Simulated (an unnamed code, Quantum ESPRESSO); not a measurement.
# MnV in the B2 ordering: electron–phonon coupling with Quantum ESPRESSO, part 2 of 7

Each step names its level of theory.

So far. Step 2 (Relaxing cell and atoms): The largest force is now zero by symmetry and the largest stress component 1.5e-5 GPa. Step 3 (Second program, ground state): With these potentials, mesh and smearing the cell is at 0.025 GPa. The relaxed cell has a = 2.837 Å (conventional setting).

The structure was built from a prototype and need not be the compound's stable phase.

## Step 4: Phonons and couplings with ph.x: Fermi–Dirac smearing of 0.1 eV

Level of this step: DFT PBEsol, scalar-relativistic, plane waves, GBRV ultrasoft pseudopotentials (Quantum ESPRESSO).

ph.x gives each mode's frequency and linewidth; λ of a mode follows from Gaussian double-delta sums over the k mesh, here at four widths.

ph.in

```
phonons and couplings
&INPUTPH
  prefix          = 'x'
  outdir          = './tmp'
  tr2_ph          = 1.0d-15
  fildyn          = 'x.dyn'
  fildvscf        = 'dvscf'
  ldisp           = .true.
  nq1             = 2
  nq2             = 2
  nq3             = 2
  electron_phonon = 'simple'
  el_ph_ngauss    = 0
  el_ph_sigma     = 0.00734986
  el_ph_nsigma    = 4
  alpha_mix(1)    = 0.5
  amass(1)        = 54.938
  amass(2)        = 50.9415
/
```

Launch:

```console
$ OMP_NUM_THREADS=1 mpirun -n 4 ph.x -nk 4 -in ph.in > ph.x.log
```

The program printed:

```text
[banner, memory and clock lines left out]
Program PHONON v.7.5

     ./tmp/x.save/

     IMPORTANT: XC functional enforced from input :
     Exchange-correlation= PBESOL
                           (   1   4  10   8   0   0   0)
     Any further DFT definition will be discarded
     Please, verify this is what you really want

     G-vector sticks info

     Check: negative core charge=   -0.000036

     negative rho (up, down):  8.328E-04 0.000E+00
     Reading collected, re-writing distributed wavefunctions in ./tmp/

     Dynamical matrices for ( 2, 2, 2)  uniform grid of q-points
     (   4 q-points):
       N         xq(1)         xq(2)         xq(3)
       1   0.000000000   0.000000000   0.000000000
       2   0.000000000   0.000000000  -0.500000000
       3   0.000000000  -0.500000000  -0.500000000
       4  -0.500000000  -0.500000000  -0.500000000

     Number and degeneracy of irreps per q-point
       N         xq(1)         xq(2)         xq(3)   N irreps
       1   0.000000000   0.000000000   0.000000000       2
        3   3
       2   0.000000000   0.000000000  -0.500000000       4
        1   2   1   2
       3   0.000000000  -0.500000000  -0.500000000       4
        1   1   2   2
       4  -0.500000000  -0.500000000  -0.500000000       2
        3   3

     Saving dvscf to file. Distribute only q points, not irreducible representations.

     Calculation of q =    0.0000000   0.0000000   0.0000000

     phonons and couplings

     bravais-lattice index     =            1
     lattice parameter (alat)  =       5.3603  a.u.
     unit-cell volume          =     154.0138 (a.u.)^3
     number of atoms/cell      =            2
     number of atomic types    =            2
     kinetic-energy cut-off    =      52.0000  Ry
     charge density cut-off    =     416.0000  Ry
     convergence threshold     =      1.0E-15
     beta                      =       0.5000
     number of iterations used =            4
     Exchange-correlation= PBESOL
                           (   1   4  10   8   0   0   0)

     celldm(1)=    5.36027  celldm(2)=    0.00000  celldm(3)=    0.00000
     celldm(4)=    0.00000  celldm(5)=    0.00000  celldm(6)=    0.00000

     crystal axes: (cart. coord. in units of alat)
               a(1) = (  1.0000  0.0000  0.0000 )
               a(2) = (  0.0000  1.0000  0.0000 )
               a(3) = (  0.0000  0.0000  1.0000 )

     reciprocal axes: (cart. coord. in units 2 pi/alat)
               b(1) = (  1.0000  0.0000  0.0000 )
               b(2) = (  0.0000  1.0000  0.0000 )
               b(3) = (  0.0000  0.0000  1.0000 )

     Atoms inside the unit cell:

     Cartesian axes

     site n.  atom      mass           positions (alat units)
        1  Mn     54.9380   tau(    1) = (    0.00000    0.00000    0.00000  )
        2  V      50.9415   tau(    2) = (    0.50000    0.50000    0.50000  )

     Computing dynamical matrix for
                    q = (   0.0000000   0.0000000   0.0000000 )

     49 Sym.Ops. (with q -> -q+G )

     G cutoff =  302.7657  (  22119 G-vectors)     FFT grid: ( 36, 36, 36)
     G cutoff =  151.3829  (   7809 G-vectors)  smooth grid: ( 25, 25, 25)

     number of k points=    35  Fermi-Dirac smearing, width (Ry)=  0.0073

     PseudoPot. # 1 for Mn read from file:
     ./pseudo/Mn.upf
     Pseudo is Ultrasoft + core correction, Zval = 15.0
     Using radial grid of  859 points,  6 beta functions with:
                l(1) =   0
                l(2) =   0
                l(3) =   1
                l(4) =   1
                l(5) =   2
                l(6) =   2
     Q(r) pseudized with  8 coefficients,  rinner =    0.950   0.950   0.950
                                                       0.950   0.950

     PseudoPot. # 2 for V  read from file:
     ./pseudo/V.upf
     Pseudo is Ultrasoft + core correction, Zval = 13.0
     Using radial grid of  853 points,  6 beta functions with:
                l(1) =   0
                l(2) =   0
                l(3) =   1
                l(4) =   1
                l(5) =   2
                l(6) =   2
     Q(r) pseudized with  8 coefficients,  rinner =    1.100   1.100   1.100
                                                       1.100   1.100

     Mode symmetry, O_h (m-3m)  point group:

     Atomic displacements:
     There are    2 irreducible representations

     Representation     1      3 modes -  To be done

     Representation     2      3 modes -  To be done

     Alpha used in Ewald sum =   2.8000

     negative rho (up, down):  8.328E-04 0.000E+00

     Representation #   1 modes #   1   2   3

     Self-consistent Calculation

     Pert. #  1: Fermi energy shift (Ry) =     0.0000E+00     0.0000E+00
     Pert. #  2: Fermi energy shift (Ry) =     0.0000E+00     0.0000E+00
     Pert. #  3: Fermi energy shift (Ry) =     0.0000E+00     0.0000E+00

      thresh= 1.000E-02 alpha_mix =  0.500 |ddv_scf|^2 =  6.754E-06

     Pert. #  1: Fermi energy shift (Ry) =     0.0000E+00     0.0000E+00
     Pert. #  2: Fermi energy shift (Ry) =     0.0000E+00     0.0000E+00
     Pert. #  3: Fermi energy shift (Ry) =     0.0000E+00     0.0000E+00

      thresh= 2.599E-04 alpha_mix =  0.500 |ddv_scf|^2 =  5.253E-08

     Pert. #  1: Fermi energy shift (Ry) =     0.0000E+00     0.0000E+00
     Pert. #  2: Fermi energy shift (Ry) =     0.0000E+00     0.0000E+00
     Pert. #  3: Fermi energy shift (Ry) =     0.0000E+00     0.0000E+00

      thresh= 2.292E-05 alpha_mix =  0.500 |ddv_scf|^2 =  4.296E-09

     Pert. #  1: Fermi energy shift (Ry) =     0.0000E+00     0.0000E+00
     Pert. #  2: Fermi energy shift (Ry) =     0.0000E+00     0.0000E+00
     Pert. #  3: Fermi energy shift (Ry) =     0.0000E+00     0.0000E+00

      thresh= 6.554E-06 alpha_mix =  0.500 |ddv_scf|^2 =  1.063E-10

     Pert. #  1: Fermi energy shift (Ry) =     0.0000E+00     0.0000E+00
     Pert. #  2: Fermi energy shift (Ry) =     0.0000E+00     0.0000E+00
     Pert. #  3: Fermi energy shift (Ry) =     0.0000E+00     0.0000E+00

      thresh= 1.031E-06 alpha_mix =  0.500 |ddv_scf|^2 =  1.436E-12

     Pert. #  1: Fermi energy shift (Ry) =     0.0000E+00     0.0000E+00
[...]
thresh= 1.198E-07 alpha_mix =  0.500 |ddv_scf|^2 =  4.970E-15

[...]
thresh= 7.050E-09 alpha_mix =  0.500 |ddv_scf|^2 =  5.573E-16

     End of self-consistent calculation

     Convergence has been achieved

     Representation #   2 modes #   4   5   6

     Self-consistent Calculation

[...]
thresh= 1.000E-02 alpha_mix =  0.500 |ddv_scf|^2 =  1.124E-05

[...]
thresh= 3.352E-04 alpha_mix =  0.500 |ddv_scf|^2 =  1.954E-07

[...]
k = 0.2500 0.2500 0.2500 (   973 PWs)   bands (ev):

[...]
k = 0.2500 0.2500 0.3750 (   978 PWs)   bands (ev):

[...]
k = 0.2500 0.2500-0.5000 (   964 PWs)   bands (ev):

[...]
k = 0.2500 0.3750 0.3750 (   984 PWs)   bands (ev):

[...]
k =-0.2500-0.1250-0.1250 (   978 PWs)   bands (ev):

[...]
k = 0.2500 0.3750-0.5000 (   980 PWs)   bands (ev):

[...]
k =-0.2500-0.1250-1.0000 (   979 PWs)   bands (ev):

[...]
k = 0.2500-0.5000-0.5000 (   988 PWs)   bands (ev):

[...]
k =-0.2500-1.0000-1.0000 (   976 PWs)   bands (ev):

[...]
k = 0.3750 0.3750 0.3750 (   985 PWs)   bands (ev):

[...]
k =-0.1250-0.1250-0.1250 (   964 PWs)   bands (ev):

[...]
k = 0.3750 0.3750-0.5000 (   982 PWs)   bands (ev):

[...]
k =-0.1250-0.1250-1.0000 (   973 PWs)   bands (ev):

[...]
k = 0.3750-0.5000-0.5000 (   976 PWs)   bands (ev):

[...]
k =-0.1250-1.0000-1.0000 (   981 PWs)   bands (ev):

[...]
12.0647  15.4031  15.4230  18.6858  18.6858  18.8115  20.6344  20.9745
    22.0151  22.0151  22.3349  28.8527  31.0914  31.0914  37.0980  37.9156

          k =-0.5000-0.5000-0.5000 (   968 PWs)   bands (ev):

   -59.2377 -44.3157 -28.2074 -28.2074 -28.2074 -18.4661 -18.4661 -18.4661
    17.3044  17.3044  17.3044  17.3222  17.3222  17.3222  20.4946  20.4946
    22.2115  22.2115  29.8728  29.8728  29.8728  30.4783  30.4783  30.4783

          k =-1.0000-1.0000-1.0000 (   949 PWs)   bands (ev):

   -59.2694 -44.4077 -28.1229 -28.1229 -28.1229 -18.2184 -18.2184 -18.2184
    11.7170  15.2234  15.2234  18.7033  18.7033  18.7033  20.8815  20.8815
    22.4713  22.4713  22.4713  30.2961  30.2961  30.2961  37.1365  37.1365

     the Fermi energy is    19.6165 ev

     Writing config to output data dir ./tmp/_ph0/x.q_4/x.save/ :
     XML data file

     phonons and couplings

     bravais-lattice index     =            1
     lattice parameter (alat)  =       5.3603  a.u.
     unit-cell volume          =     154.0138 (a.u.)^3
     number of atoms/cell      =            2
     number of atomic types    =            2
     kinetic-energy cut-off    =      52.0000  Ry
     charge density cut-off    =     416.0000  Ry
     convergence threshold     =      1.0E-15
     beta                      =       0.5000
     number of iterations used =            4
     Exchange-correlation= PBESOL
                           (   1   4  10   8   0   0   0)

     celldm(1)=    5.36027  celldm(2)=    0.00000  celldm(3)=    0.00000
     celldm(4)=    0.00000  celldm(5)=    0.00000  celldm(6)=    0.00000

     crystal axes: (cart. coord. in units of alat)
               a(1) = (  1.0000  0.0000  0.0000 )
               a(2) = (  0.0000  1.0000  0.0000 )
               a(3) = (  0.0000  0.0000  1.0000 )

     reciprocal axes: (cart. coord. in units 2 pi/alat)
               b(1) = (  1.0000  0.0000  0.0000 )
               b(2) = (  0.0000  1.0000  0.0000 )
               b(3) = (  0.0000  0.0000  1.0000 )

     Atoms inside the unit cell:

     Cartesian axes

     site n.  atom      mass           positions (alat units)
        1  Mn     54.9380   tau(    1) = (    0.00000    0.00000    0.00000  )
        2  V      50.9415   tau(    2) = (    0.50000    0.50000    0.50000  )

     Computing dynamical matrix for
                    q = (  -0.5000000  -0.5000000  -0.5000000 )

     49 Sym.Ops. (with q -> -q+G )

     G cutoff =  302.7657  (  22119 G-vectors)     FFT grid: ( 36, 36, 36)
     G cutoff =  151.3829  (   7809 G-vectors)  smooth grid: ( 25, 25, 25)

     number of k points=    70  Fermi-Dirac smearing, width (Ry)=  0.0073

     PseudoPot. # 1 for Mn read from file:
     ./pseudo/Mn.upf
     Pseudo is Ultrasoft + core correction, Zval = 15.0
     Using radial grid of  859 points,  6 beta functions with:
[...]
l(5) =   2
                l(6) =   2
     Q(r) pseudized with  8 coefficients,  rinner =    0.950   0.950   0.950
                                                       0.950   0.950

     PseudoPot. # 2 for V  read from file:
     ./pseudo/V.upf
     Pseudo is Ultrasoft + core correction, Zval = 13.0
     Using radial grid of  853 points,  6 beta functions with:
                l(1) =   0
                l(2) =   0
                l(3) =   1
                l(4) =   1
                l(5) =   2
                l(6) =   2
     Q(r) pseudized with  8 coefficients,  rinner =    1.100   1.100   1.100
                                                       1.100   1.100

     Mode symmetry, O_h (m-3m)  point group:

     Atomic displacements:
     There are    2 irreducible representations

     Representation     1      3 modes -  To be done

     Representation     2      3 modes -  To be done

     Alpha used in Ewald sum =   2.8000

     negative rho (up, down):  8.328E-04 0.000E+00

     Representation #   1 modes #   1   2   3

     Self-consistent Calculation

[...]
thresh= 7.192E-09 alpha_mix =  0.500 |ddv_scf|^2 =  1.186E-17

     End of self-consistent calculation

     Convergence has been achieved

     Representation #   2 modes #   4   5   6

     Self-consistent Calculation

      thresh= 1.000E-02 alpha_mix =  0.500 |ddv_scf|^2 =  2.449E-05

      thresh= 4.949E-04 alpha_mix =  0.500 |ddv_scf|^2 =  3.295E-07

      thresh= 5.740E-05 alpha_mix =  0.500 |ddv_scf|^2 =  1.834E-08

      thresh= 1.354E-05 alpha_mix =  0.500 |ddv_scf|^2 =  2.465E-10

      thresh= 1.570E-06 alpha_mix =  0.500 |ddv_scf|^2 =  6.660E-13

      thresh= 8.161E-08 alpha_mix =  0.500 |ddv_scf|^2 =  1.047E-13

      thresh= 3.235E-08 alpha_mix =  0.500 |ddv_scf|^2 =  6.438E-17

     End of self-consistent calculation

     Convergence has been achieved

     Number of q in the star =    1
     List of q in the star:
          1  -0.500000000  -0.500000000  -0.500000000

     Diagonalizing the dynamical matrix

     q = (   -0.500000000  -0.500000000  -0.500000000 )

 **************************************************************************
     freq (    1) =       8.845579 [THz] =     295.056748 [cm-1]
     freq (    2) =       8.845579 [THz] =     295.056748 [cm-1]
     freq (    3) =       8.845579 [THz] =     295.056748 [cm-1]
     freq (    4) =       9.198168 [THz] =     306.817854 [cm-1]
     freq (    5) =       9.198168 [THz] =     306.817854 [cm-1]
     freq (    6) =       9.198168 [THz] =     306.817854 [cm-1]
 **************************************************************************

     Mode symmetry, O_h (m-3m)  point group:

     freq (   1-   3) =        295.1  [cm-1]   --> T_2g G_25' G_5+
     freq (   4-   6) =        306.8  [cm-1]   --> T_1u G_15  G_4-

     Gaussian Broadening:   0.007 Ry, ngauss=   0
     DOS =  5.207893 states/spin/Ry/Unit Cell at Ef= 19.625418 eV
     double delta at Ef =  6.645216
[...]
Gaussian Broadening:   0.015 Ry, ngauss=   0
     DOS =  5.316334 states/spin/Ry/Unit Cell at Ef= 19.615543 eV
     double delta at Ef = 82.542779
[...]
Gaussian Broadening:   0.022 Ry, ngauss=   0
     DOS =  6.070870 states/spin/Ry/Unit Cell at Ef= 19.617187 eV
     double delta at Ef =133.431902
[...]
lambda(    5)=  0.0377   gamma=   18.49 GHz
     lambda(    6)=  0.0377   gamma=   18.49 GHz

     Gaussian Broadening:   0.029 Ry, ngauss=   0
     DOS =  6.954834 states/spin/Ry/Unit Cell at Ef= 19.617153 eV
     double delta at Ef =157.198463
     lambda(    1)=  0.0775   gamma=   40.29 GHz
     lambda(    2)=  0.0775   gamma=   40.29 GHz
     lambda(    3)=  0.0775   gamma=   40.29 GHz
     lambda(    4)=  0.0481   gamma=   27.03 GHz
     lambda(    5)=  0.0481   gamma=   27.03 GHz
     lambda(    6)=  0.0481   gamma=   27.03 GHz
```

Hardware: 4 MPI ranks of Arm Neoverse V2, shared host.

This step gave:

| Item | Value |
| --- | --- |
| highest frequency, solved or plainly interpolated | 382.2 cm⁻¹ |
| omega log against width | 37.91, 31.26, 28.31, 27.33 meV, at widths 0.1 to 0.4 eV |

As ph.x prints them, no sum rule imposed; at the zone centre the sum is no linewidth. Double-delta sums:

```csv
q1,q2,q3,star,mode,omega (meV),"lambda_q, sigma 0.1 eV","lambda_q, sigma 0.2 eV","lambda_q, sigma 0.3 eV","lambda_q, sigma 0.4 eV",half width at sigma 0.2 (meV)
0,0,0,1,1,0.698,0,0,0,0,0
0,0,0,1,2,0.698,0,0,0,0,0
0,0,0,1,3,0.698,0,0,0,0,0
0,0,0,1,4,31.54,0.0138,0.1011,0.1229,0.1382,0.1234
0,0,0,1,5,31.54,0.0138,0.1011,0.1229,0.1382,0.1234
0,0,0,1,6,31.54,0.0138,0.1011,0.1229,0.1382,0.1234
0,0,-0.5,3,1,21.42,0,0.0247,0.0901,0.1249,0.01394
0,0,-0.5,3,2,21.42,0,0.0247,0.0901,0.1249,0.01394
0,0,-0.5,3,3,27.16,2.00e-4,0.0052,0.0301,0.0522,0.004673
0,0,-0.5,3,4,27.16,2.00e-4,0.0052,0.0301,0.0522,0.004673
0,0,-0.5,3,5,38.88,0.0071,0.0588,0.0569,0.0492,0.1091
0,0,-0.5,3,6,47.39,9.00e-4,0.0112,0.0171,0.024,0.03098
0,-0.5,-0.5,3,1,23.09,0.0172,0.1165,0.1872,0.2195,0.07618
0,-0.5,-0.5,3,2,26.05,0.009,0.0486,0.0805,0.123,0.04049
0,-0.5,-0.5,3,3,34.7,0.0416,0.0304,0.0252,0.0233,0.04491
0,-0.5,-0.5,3,4,34.7,0.0416,0.0304,0.0252,0.0233,0.04491
0,-0.5,-0.5,3,5,41.4,0.1104,0.037,0.03,0.0295,0.07792
0,-0.5,-0.5,3,6,41.4,0.1104,0.037,0.03,0.0295,0.07792
-0.5,-0.5,-0.5,1,1,36.58,0.0115,0.1062,0.104,0.0775,0.1745
-0.5,-0.5,-0.5,1,2,36.58,0.0115,0.1062,0.104,0.0775,0.1745
-0.5,-0.5,-0.5,1,3,36.58,0.0115,0.1062,0.104,0.0775,0.1745
-0.5,-0.5,-0.5,1,4,38.04,0,0.0155,0.0377,0.0481,0.0275
-0.5,-0.5,-0.5,1,5,38.04,0,0.0155,0.0377,0.0481,0.0275
-0.5,-0.5,-0.5,1,6,38.04,0,0.0155,0.0377,0.0481,0.0275
```

Mean over the q mesh without its centre; few wavevectors enter, so none of the widths can be taken as converged. The coupling constant λ, lambda by Gaussian width:

```csv
Gaussian width (eV),"coupling constant λ, lambda"
0.100,0.15
0.200,0.236
0.300,0.357
0.400,0.429
```

λ runs from 0.15 at 0.1 eV to 0.429 at 0.4 eV.

(Continued in part 3 of 7.)

[Logs are printed without paths, hosts, clocks, repeated set-up lines and the standing remarks that a program may print on its own settings, such as how far it seeks lower states.]

[Hosts, paths, dates, database ids (printed as entryN), source tags and the programs' standing remarks are cut or masked in the printed files.]
